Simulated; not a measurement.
## What In2O (built on the sites of a database entry of Al2O) distorts into

Aim: this structure of In2O (built on the sites of a database entry of Al2O) is to be tested for unstable modes, and one is followed downhill.

Method: DFT PBE+D4, scalar-relativistic, plane waves, PAW.

The structure was built from a prototype and need not be the compound's stable phase.

**1. The starting structure**

Symmetry: Fm-3m, No. 225, cubic system. Conventional cell: a = 6.338 Å, b = 6.338 Å, c = 6.338 Å, α = 90.00°, β = 90.00°, γ = 90.00°. Nearest to In lie 4 O at 2.74 Å. Nearest to O lie 8 In at 2.74 Å. Farther neighbours and most contacts between anions are not listed.

**2. The dispersion**

The cell comes from relaxations at this level that are not shown. Stability and thermal properties need the whole zone. Linear response on a 4×4×4 q mesh gives force constants as far as a supercell of that size would.

Contents of input.yaml:

```yaml
crystal:
  lattice:
    - [0.0, 3.1691648939, 3.1691648939]
    - [3.1691648939, 0.0, 3.1691648939]
    - [3.1691648939, 3.1691648939, 0.0]
  atoms:
    - { symbol: In, position: [0.25, 0.25, 0.25] }
    - { symbol: In, position: [0.75, 0.75, 0.75] }
    - { symbol: O, position: [0.0, 0.0, 0.0] }
kpoints:
  mp_grid: { grid: [12, 12, 12] }
hamiltonian:
  xc: pbe
  dispersion: d4
scf:
  occupations: { method: methfessel_paxton, width: 0.2 }
output:
  eigenvalues: true
phonons:
  method: dfpt
  qmesh: [4, 4, 4]
  temperatures: { t_max: 1000, t_step: 50 }
  qpath:
    path:
      - [[0.0, 0.0, 0.0], [0.5, 0.0, 0.5], [0.625, 0.25, 0.625]]
      - [[0.375, 0.375, 0.75], [0.0, 0.0, 0.0], [0.5, 0.5, 0.5], [0.5, 0.25, 0.75], [0.5, 0.0, 0.5]]
    npoints: 10
```

On the command line:

```bash
$ dft run input.yaml --threads 8 --pin off --max-ram 14336MiB --backend cpu --events-out ev --progress --plain --runs-dir out
```

Numbers of over 12 decimals in the logs are rounded to 6 here.

The program printed:

```text
Warning: phonons: the dynamical matrix that this run interpolates holds no multipole term above the dipole-dipole one, and a site of this crystal is no centre of inversion, so its interpolated transverse optical and acoustic branches and sound speeds can stay off near Gamma, and the density of states and the thermodynamics with them. What a run solves at a wave vector of phonons.qpoints, Gamma apart, where the deck admits one, is free of this, and under fd what a larger phonons.supercell samples
Engine: dft, x86_64-unknown-linux-gnu
Pseudopotentials: kind: paw
Pseudopotential: In, paw, valence charge 13, recommended cutoff 420 eV (normal), In.paw
Pseudopotential: O, paw, valence charge 6, recommended cutoff 420 eV (normal), O.paw
Functional definition: PBE
  parameter kappa = 0.804
  parameter beta = 0.066725
  exchange = pbe_x(kappa = kappa, mu = beta*pi^2/3)
  correlation = pbe_c(beta = beta)
Crystal: 3 atoms, lattice volume = 63.660 Å³
Basis set: ecut = 420 eV, 1243 PW (Γ), exchange–correlation on 60×60×60 points (8 copies of the dense FFT grid, shifted against one another)
Bands: 20, of which v1, the nominal top of the filled ones, is band 16 counted from 1 (15 counted from 0)
Symmetry: 48 space group operations
k-points: 72 of 1728
Non-local potential: In, projectors of the file, l = 0: 2, l = 1: 2, l = 2: 2, l = 3: 2
Non-local potential: O, projectors of the file, l = 0: 2, l = 1: 2, l = 2: 1
PAW form: soft (Blöchl's): semilocal exchange-correlation on the pseudo side does not see the compensation charge
PAW one-centre angular grid: In, 590 points (default); XC on 64 Gauss nodes
PAW one-centre angular grid: O, 110 points (default); XC on 64 Gauss nodes
Initial density: superposition of atomic densities (neutral atoms: chi_scale 0, normalization atom), corrected by the library's trained network
Initial wavefunctions: pseudopotential atomic-orbital guess
Functional: x = pbe(κ = 0.804, μ = 0.219515), c = pbe(β = 0.066725)
SCF iter   1: F=—  HF=-11761.941182 eV  |F-HF|=—  |Δ(HF+E_count)|=         —  Δρ=1.98e-3  dr2=4.25e-3  ethr=1.77e-3  ⟨swp⟩=5.2  Hψ=6385  notcnv=0
preconditioner: auto → Kerker (q_TF=auto, 2.433 Å⁻¹)  [metal: Δε(μ)=0.026 eV  Ē_g=14.243 eV  σ=0.200 eV  W_gap=0.11  n_scr=14 (ndim 8)  ℏωp=26.3 eV  f_vac=0.007  D(μ)=1.32/eV (n_scr^D=8)]
SCF iter   2: F=—  HF=-11761.939478 eV  |F-HF|=—  |Δ(HF+E_count)|=   1.70e-3  S|Δr|=    0.00e0  Δρ=1.40e-3  dr2=1.69e-3  ethr=1.33e-5  ⟨swp⟩=2.2  Hψ=2805  notcnv=0
SCF iter   3: F=—  HF=-11761.939737 eV  |F-HF|=—  |Δ(HF+E_count)|=   2.58e-4  S|Δr|=    0.00e0  Δρ=5.48e-4  dr2=4.00e-4  ethr=5.29e-6  ⟨swp⟩=1.1  Hψ=1444  notcnv=0
SCF iter   4: F=—  HF=-11761.939775 eV  |F-HF|=—  |Δ(HF+E_count)|=   3.79e-5  S|Δr|=    0.00e0  Δρ=2.95e-4  dr2=1.28e-4  ethr=1.25e-6  ⟨swp⟩=2.1  Hψ=2478  notcnv=0
SCF iter   5: F=—  HF=-11761.939821 eV  |F-HF|=—  |Δ(HF+E_count)|=   4.64e-5  S|Δr|=    0.00e0  Δρ=9.93e-5  dr2=8.46e-6  ethr=4.01e-7  ⟨swp⟩=2.6  Hψ=2535  notcnv=0
SCF iter   6: F=—  HF=-11761.939825 eV  |F-HF|=—  |Δ(HF+E_count)|=   4.20e-6  S|Δr|=    0.00e0  Δρ=2.21e-5  dr2=4.76e-7  ethr=2.64e-8  ⟨swp⟩=3.0  Hψ=2593  notcnv=0
SCF iter   7: F=—  HF=-11761.939825 eV  |F-HF|=—  |Δ(HF+E_count)|=   2.05e-7  S|Δr|=    0.00e0  Δρ=6.49e-6  dr2=2.31e-8  ethr=1.49e-9  ⟨swp⟩=2.0  Hψ=2523  notcnv=0
SCF iter   8: F=—  HF=-11761.939825 eV  |F-HF|=—  |Δ(HF+E_count)|=   5.83e-9  S|Δr|=    0.00e0  Δρ=2.39e-6  dr2=1.96e-9  ethr=7.22e-11  ⟨swp⟩=2.0  Hψ=2066  notcnv=0
SCF iter   9: F=—  HF=-11761.939825 eV  |F-HF|=—  |Δ(HF+E_count)|=  7.95e-10  S|Δr|=    0.00e0  Δρ=2.11e-7  dr2=1.79e-11  ethr=6.14e-12  ⟨swp⟩=2.0  Hψ=2346  notcnv=0
SCF iter  10: F=-11761.939825 eV  HF=-11761.939825 eV  |F-HF|=5.46e-12  |Δ(HF+E_count)|=  2.36e-11  S|Δr|=    0.00e0  Δρ=2.67e-8  dr2=3.09e-13  ethr=1.00e-12  ⟨swp⟩=5.8  Hψ=6087  notcnv=0
SCF 1 converged in 10 iterations: F = -11761.939825 eV  dr2 = 3.09e-13
  greatest PAW one-centre occupation: 0.983 electrons in one spin orbital (limit 2), on the In atom at site 1 (counted from 0), in its partial waves of l = 2
Initial density: read from a saved state, or passed on in memory by an earlier SCF of this step, an earlier step, the calling program or the single point that the run made first
iter 1 solved again at ethr=9.85e-8 eV; its pass at ethr=3.10e-3 eV (dr2=3.15e-5 eV) is discarded
SCF iter   1: F=—  HF=-11761.939824 eV  |F-HF|=—  |Δ(HF+E_count)|=         —  Δρ=4.54e-7  dr2=6.74e-11  ethr=9.85e-8  ⟨swp⟩=3.1  Hψ=10482  notcnv=0
eigensolver tolerance schedule: the retry pair's looser diagonalisation over-reported the residual by 467744.80 of it (diagonalisation noise at an unbounded share of the residual, at the tolerance the schedule requests for it); recorded, not acted on — ethr = c·dr2/N_el stays at c = 1.0e-1
preconditioner: auto → LDOS  [metal: Δε(μ)=0.026 eV  Ē_g=14.225 eV  σ=0.200 eV  W_gap=0.11  n_scr=14 (ndim 8)  ℏωp=26.3 eV  f_vac=0.016  D(μ)=1.29/eV (n_scr^D=8)  β→1.0]
SCF iter   2: F=—  HF=-11761.939825 eV  |F-HF|=—  |Δ(HF+E_count)|=   8.78e-7  S|Δr|=    0.00e0  Δρ=8.01e-7  dr2=2.44e-10  ethr=1.00e-12  ⟨swp⟩=3.6  Hψ=3681  notcnv=0
SCF iter   3: F=—  HF=-11761.939825 eV  |F-HF|=—  |Δ(HF+E_count)|=  1.16e-10  S|Δr|=    0.00e0  Δρ=2.78e-7  dr2=2.62e-11  ethr=1.00e-12  ⟨swp⟩=2.0  Hψ=2160  notcnv=0
SCF iter   4: F=—  HF=-11761.939825 eV  |F-HF|=—  |Δ(HF+E_count)|=  1.09e-11  S|Δr|=    0.00e0  Δρ=1.89e-7  dr2=1.21e-11  ethr=1.00e-12  ⟨swp⟩=1.0  Hψ=1440  notcnv=0
SCF iter   5: F=-11761.939825 eV  HF=-11761.939825 eV  |F-HF|=5.46e-12  |Δ(HF+E_count)|=  7.28e-12  S|Δr|=    0.00e0  Δρ=4.94e-8  dr2=7.93e-13  ethr=1.00e-12  ⟨swp⟩=2.4  Hψ=3309  notcnv=0
SCF 2 converged in 5 iterations: F = -11761.939825 eV  dr2 = 7.93e-13
phonons: the bands overlap, so this run is a metal and interpolates without the dipole-dipole term. If the crystal is really an insulator or semiconductor, its LO-TO splitting is missing
NSCF: frozen V_eff on 72 k-points
NSCF: frozen V_eff on 163 k-points
DFPT response loops at q = (0, 0, 0) (fractional): preconditioner auto → Kerker (q_TF=auto, 2.433 Å⁻¹) (partly filled bands, converged f_vac=0.016); β = 1.00, the filter's whole step (`scf.mixing.beta` (0.50) is not read by the response loops under this deck's `scf.mixing.preconditioner`; to damp them name `kerker` or `kerker_dos`, under which they read `scf.mixing.beta`, and type it under 1.00, their step now; both keys bind the ground state too); Broyden in place of MSR1
NSCF: frozen V_eff on 1872 k-points
DFPT response loops at q = (0, 0, 0.25) (fractional): mixed as the last ones told, above
NSCF: frozen V_eff on 952 k-points
DFPT response loops at q = (0, 0, -0.5) (fractional): mixed as the last ones told, above
NSCF: frozen V_eff on 1020 k-points
DFPT response loops at q = (0, 0.25, 0.25) (fractional): mixed as the last ones told, above
NSCF: frozen V_eff on 3456 k-points
DFPT response loops at q = (0, 0.25, -0.5) (fractional): mixed as the last ones told, above
NSCF: frozen V_eff on 1872 k-points
DFPT response loops at q = (0, 0.25, -0.25) (fractional): mixed as the last ones told, above
NSCF: frozen V_eff on 560 k-points
DFPT response loops at q = (0, -0.5, -0.5) (fractional): mixed as the last ones told, above
NSCF: frozen V_eff on 1020 k-points
DFPT response loops at q = (0.25, -0.5, -0.25) (fractional): mixed as the last ones told, above
SCF converged after 10 iterations
Stability not checked: this state was not tested for a lower state beside it, because cold or Methfessel-Paxton smearing, or corrected tetrahedra, fill the levels in a way that the test cannot read (fill_not_monotonic; see scf.lower_state_search)
Free energy (F): -11761.939825 eV
Harris-Foulkes:  -11761.939825 eV  (|F-HF|=5.46e-12)
Internal energy: -11761.942175 eV  (E = F + TS)
E sigma→0 (E₀):  -11761.940413 eV
Entropy (-TS):   0.002350 eV (0.783 meV/atom)
Fermi energy:    8.731511 eV
--- Per-component energies (eV) ---
  E_band       = -72.717214
  E_kinetic    = 652.555808
  E_local      = -2574.683497  (includes V_loc(G=0)·N_el)
  E_nonlocal   = 780.398301
  E_hartree    = 995.183132
  E_xc         = -505.744301
  E_vxc        = -293.642357  (∫ρ·V_xc dr)
  E_paw        = -8458.420508  (= ΣΔE_a)
  E_vpaw       = -627.714060  (= ΣTr[D̂ρ^β])
  E_aug_tail   = 0.002338  (compensation charges beyond the density's cutoff)
  E_ewald      = -2650.405780
  E_disp       = -0.827667  (pairwise vdW)
  E_smearing   = 0.002350  (= −TS)
  E_closure    = 0.000000  (closes the sum)
  Σ components = -11761.939825   (vs F -11761.939825, Δ=0.00e0)
--- Band table (eV; the first three rows and the last of 72) ---
  k-point 0: bands = [... 12 lower, 6.2380, 6.2380, 6.2380, 10.5573, 10.6754, 10.6754, 10.6754, 15.5330]
  k-point 1: bands = [... 12 lower, 6.2097, 6.2097, 6.2105, 9.4982, 10.7504, 10.7504, 11.7994, 15.2745]
  k-point 2: bands = [... 12 lower, 6.0433, 6.1365, 6.1365, 8.6939, 10.9478, 10.9478, 12.7020, 14.8039]
  k-point 71: bands = [... 12 lower, 3.3325, 4.7420, 8.3394, 8.3394, 8.8130, 9.2063, 13.5763, 13.5763]
--- Phonons (Γ-DFPT): 2 representative perturbations + reference (Σ response iterations 6) ---
  ASR residual: 3.987e-5 → 0.000e0 eV/Å²; symmetrization residual: 2.646e-6 eV/Å²
  pairwise dispersion correction: d4 (s6 = 1.0, s8 = 0.95948085, s9 = 1.0, a1 = 0.38574991, a2_bohr = 4.80688534), with the weights of each atom's references fixed at the reference crystal's, and the forces and stress that the weights' published response gives there kept as a pressure on the atom's counted neighbours (hamiltonian.dispersion)
  ASR residual per site (eV/Å²): 3.99e-5 3.99e-5 1.03e-5
  Γ frequencies (cm⁻¹): -119.13 -119.13 -119.13 0.00 0.00 0.00 103.03 103.03 103.03
--- Phonons (arbitrary-q DFPT): 8 irreducible q on the 4×4×4 mesh ---
  q = [0.0000, 0.0000, 0.0000] (star 1, of the zone-centre solve; hermiticity 2.17e-6, symmetrization 2.73e-12): -119.13 -119.13 -119.13 -0.00 0.00 0.00 103.03 103.03 103.03
  q = [0.0000, 0.0000, 0.2500] (star 8, 2 solved perturbations on 936 of 1728 k-point pairs; hermiticity 3.20e-6, symmetrization 5.79e-12): -178.00 -158.01 -158.01 29.24 29.24 45.58 95.09 95.09 99.76
  q = [0.0000, 0.0000, -0.5000] (star 4, 2 solved perturbations on 476 of 1728 k-point pairs; hermiticity 8.42e-7, symmetrization 9.46e-11): -277.29 -200.80 -200.80 64.20 64.20 72.07 72.07 76.19 85.01
  q = [0.0000, 0.2500, 0.2500] (star 6, 4 solved perturbations in 1608 linear systems a pass and spin channel, the states on 510 of 1728 k-point pairs; hermiticity 2.08e-6, symmetrization 1.70e-12): -207.39 -207.39 -53.01 -33.49 -33.49 59.24 83.85 110.27 110.27
  q = [0.0000, 0.2500, -0.5000] (star 24, 4 solved perturbations in 5328 linear systems a pass and spin channel, the states on 1728 of 1728 k-point pairs; hermiticity 1.89e-6, symmetrization 7.80e-11): -280.19 -229.74 -214.66 -30.41 -12.50 23.85 103.14 104.67 111.37
  q = [0.0000, 0.2500, -0.2500] (star 12, 4 solved perturbations in 2892 linear systems a pass and spin channel, the states on 936 of 1728 k-point pairs; hermiticity 1.50e-6, symmetrization 1.06e-12): -274.72 -221.96 -175.42 -42.54 61.60 70.82 75.46 81.17 115.26
  q = [0.0000, -0.5000, -0.5000] (star 3, 4 solved perturbations in 886 linear systems a pass and spin channel, the states on 280 of 1728 k-point pairs; hermiticity 1.42e-6, symmetrization 2.45e-10): -285.52 -285.52 -186.52 -56.60 -43.34 -43.34 115.05 115.05 125.21
  q = [0.2500, -0.5000, -0.2500] (star 6, 4 solved perturbations in 1544 linear systems a pass and spin channel, the states on 510 of 1728 k-point pairs; hermiticity 1.44e-6, symmetrization 1.27e-10): -279.70 -279.70 -229.66 -53.82 -45.04 71.66 71.66 118.20 123.03
  sum rule: each row above includes the acoustic sum rule's correction from the zone centre's row sums; it moved no ω² by more than (0.42 cm⁻¹)²
  mesh force constants: q→R imaginary residual 9.12e-18; ASR residual 3.987e-5 → 0.000e0 eV/Å²; symmetrization residual 2.665e-15 eV/Å²
  interpolated dispersion: 62 rows × 9 modes
  density of states and harmonic sums: on the 20×20×20 q-mesh, interpolated from the force constants of a 4×4×4 supercell (no non-analytic term)
  largest difference from the sums on the solved wave vectors: F 3.15e-2 eV, S 4.02e-5 and C_V 8.68e-6 eV/K
  zero-point energy: 0.023256 eV/cell   skipped modes (ω ≤ 0): 1129, of them read as no rigid motion or as one in doubt: 1126 (4.399e0 modes/cell left out, lowest -291.84 cm⁻¹)   left out of the sums: 4.89e-1 of the cell's modes: C_V's classical limit lies that fraction below 3 k_B per atom; for a crystal, a wire or a layer, F and S can be off by more, and a phonons.interpolated_qmesh denser along its periods is the remedy for the sampling
```

Elapsed: 3.2 min, on 8 threads of Intel Xeon Platinum 8488C (Sapphire Rapids), shared host; peak memory 5.4 GiB.

This step gave:

| Item | Value |
| --- | --- |
| volume per atom | 21.22 Å³ |
| gap on the k-mesh | 0 eV |
| sum-rule residual before enforcement | 3.99e-5 eV/Å² |
| lowest frequency on the path | -291.8 cm⁻¹ |
| point group | m-3m |
| highest frequency on the path or at a solved wavevector | 125.2 cm⁻¹ |
| highest optical mode at the zone centre (no LO-TO term) | 103.0 cm⁻¹ |
| lowest optical zone-centre mode | -119.1 cm⁻¹ |
| lowest mode on the q mesh (acoustic modes at Γ apart) | -285.5 cm⁻¹ |

Frequencies (cm⁻¹) solved at each irreducible wavevector; negative means imaginary. Frequencies by wavevector, by row:

```csv
q in reciprocal lattice units,star,mode 1,mode 2,mode 3,mode 4,mode 5,mode 6,mode 7,mode 8,mode 9
0 0 0,1,-119.1,-119.1,-119.1,0,0,0,103,103,103
0 0 0.25,8,-178,-158,-158,29.2,29.2,45.6,95.1,95.1,99.8
0 0 -0.5,4,-277.3,-200.8,-200.8,64.2,64.2,72.1,72.1,76.2,85
0 0.25 0.25,6,-207.4,-207.4,-53,-33.5,-33.5,59.2,83.8,110.3,110.3
0 0.25 -0.5,24,-280.2,-229.7,-214.7,-30.4,-12.5,23.9,103.1,104.7,111.4
0 0.25 -0.25,12,-274.7,-222,-175.4,-42.5,61.6,70.8,75.5,81.2,115.3
0 -0.5 -0.5,3,-285.5,-285.5,-186.5,-56.6,-43.3,-43.3,115,115,125.2
0.25 -0.5 -0.25,6,-279.7,-279.7,-229.7,-53.8,-45,71.7,71.7,118.2,123
```

Interpolated from a 4×4×4 q mesh. Phonon branches along the path, in cm⁻¹:

```csv
point,branch 1,branch 2,branch 3,branch 4,branch 5,branch 6,branch 7,branch 8,branch 9
Γ,-119,-119,-119,0,0,0,103,103,103
halfway,-207,-207,-53,-34,-34,59,84,110,110
X,-286,-286,-186,-57,-43,-43,115,115,125
halfway,-288,-272,-209,-56,-38,-35,112,113,124
U,-287,-253,-239,-54,-18,19,105,107,121
jump to K,-287,-253,-239,-54,-18,19,105,107,121
halfway,-236,-167,-150,-34,55,64,80,86,112
Γ,-119,-119,-119,0,0,0,103,103,103
halfway,-178,-158,-158,29,29,46,95,95,100
L,-277,-201,-201,64,64,72,72,76,85
halfway,-286,-242,-207,-25,-10,72,73,105,110
W,-280,-280,-230,-54,-45,72,72,118,123
halfway,-291,-259,-227,-56,-44,12,104,117,124
X,-286,-286,-186,-57,-43,-43,115,115,125
```

The phonon branches as a text plot (rows in cm⁻¹):

```
    117 |    *********************                    ***********
     99 |****   *        ****    ***************   ****     ***
     82 |   ****            ******            ******       *
     64 |    ***             ****             **************
     47 |   *              **   ****        ****   **       *
     30 |  *    *          *      ***     ****      **       *
     12 | *               *         **  ****         *
     -5 |**              *           ****             *
    -22 |  ****  *      ***      ****                 **      *
    -40 |    ************   *****                      **********
    -57 |      *    ********                             ********
    -75 |   *
    -92 |  *    *
   -109 | *                         **
   -127 |**      *                *********
   -144 |  *                    **  *      *
   -161 |   *     **           **           *
   -179 |    **     **       **   **        ***
   -196 |             *     *  * *             *******         **
   -214 |      *       *   *                 *     ** ***     *
   -231 |       *       * *  ** *             *      *   *** *
   -248 |        *       **                           **    **
   -266 |         **   **  **  *               **       *  *  *
   -283 |           ***********                  ****************
         Γ           X  U|K            Γ         L        W     X
```

Symmetry leaves 8 wavevectors to solve. The lowest mode among them, the acoustic zeros apart, lies at q = (0, -0.5, -0.5) and is imaginary, 285.5i cm⁻¹, so the energy falls along it. Between them the interpolated path dips to 292i cm⁻¹.

**3. The mode frozen in, largest atomic shift 0 Å**

The mode followed lies at q = (0, 0.25, -0.5) with frequency 280.2i cm⁻¹, one of the unstable modes though not the softest. At small amplitude the distorted cell has space group no. 12 by a symmetry search on the positions. The undistorted cell that holds it gives the zero of energy on the same k mesh.

System of this step: In2O (built on the sites of a database entry of Al2O). Symmetry: Fm-3m, No. 225, cubic system. Conventional cell: a = 6.338 Å, b = 6.338 Å, c = 6.338 Å, α = 90.00°, β = 90.00°, γ = 90.00°. Nearest to In lie 4 O at 2.74 Å. Nearest to O lie 8 In at 2.74 Å. Farther neighbours and most contacts between anions are not listed.

Contents of input.yaml:

```yaml
crystal:
  lattice:
    - [0.0, -3.1691648939, -3.1691648939]
    - [6.3383297878, 3.1691648939, -3.1691648939]
    - [3.1691648939, -6.3383297878, 3.1691648939]
  atoms:
    - { symbol: In, position: [0.1875, 0.9375, 0.625] }
    - { symbol: In, position: [0.9375, 0.6875, 0.125] }
    - { symbol: In, position: [0.6875, 0.4375, 0.625] }
    - { symbol: In, position: [0.4375, 0.1875, 0.125] }
    - { symbol: In, position: [0.0625, 0.3125, 0.875] }
    - { symbol: In, position: [0.8125, 0.0625, 0.375] }
    - { symbol: In, position: [0.5625, 0.8125, 0.875] }
    - { symbol: In, position: [0.3125, 0.5625, 0.375] }
    - { symbol: O, position: [0.25, 0.25, 0.5] }
    - { symbol: O, position: [0.0, 0.0, 0.0] }
    - { symbol: O, position: [0.75, 0.75, 0.5] }
    - { symbol: O, position: [0.5, 0.5, 0.0] }
kpoints:
  mp_grid: { grid: [8, 6, 8] }
hamiltonian:
  xc: pbe
  dispersion: d4
scf:
  occupations: { method: methfessel_paxton, width: 0.2 }
output:
  forces: true
  stress: true
  eigenvalues: true
```

The program printed:

```text
[...]
Crystal: 12 atoms, lattice volume = 254.639 Å³
Basis set: ecut = 420 eV, 4939 PW (Γ), exchange–correlation on 60×108×108 points (8 copies of the dense FFT grid, shifted against one another)
Bands: 77, of which v1, the nominal top of the filled ones, is band 64 counted from 1 (63 counted from 0)
Symmetry: 16 space group operations
[...]
k-points: 114 of 384
[...]
k-point 0: bands = [... 60 lower, 8.3107, 8.3107, 8.7260, 9.5120, 9.5120, 10.5574, 10.6754, 10.6754, ... 9 higher]
  k-point 1: bands = [... 60 lower, 8.0020, 8.5236, 8.6768, 9.1628, 9.7576, 9.9287, 10.7182, 10.7183, ... 9 higher]
  k-point 2: bands = [... 60 lower, 7.5902, 8.5541, 8.6492, 8.9260, 9.0415, 10.4584, 10.8376, 10.8377, ... 9 higher]
  k-point 113: bands = [... 60 lower, 7.5903, 7.5903, 8.6495, 8.6495, 8.9261, 8.9261, 10.4584, 10.4584, ... 9 higher]
[key lines of the parts left out:]
SCF converged after 7 iterations
Free energy (F): -47047.762901 eV
Fermi energy:    8.732411 eV
P = ⅓ Tr σ = 0.0021 GPa (0.021 kbar)
```

It took 10 s on 8 threads; peak memory 2.1 GiB.

This step gave:

```
pressure                         : 0.002102 GPa
energy from the undistorted cell : 0 meV/atom
```

The run ends at a pressure of 0.00 GPa, with forces up to 9.1e-4 eV/Å.

(Part 1 of 3 ends here.)

[Logs are printed without paths, hosts, clocks, repeated set-up lines and the standing remarks that a program may print on its own settings, such as how far it seeks lower states.]

[Hosts, paths, dates, database ids (printed as entryN), source tags and the programs' standing remarks are cut or masked in the printed files.]
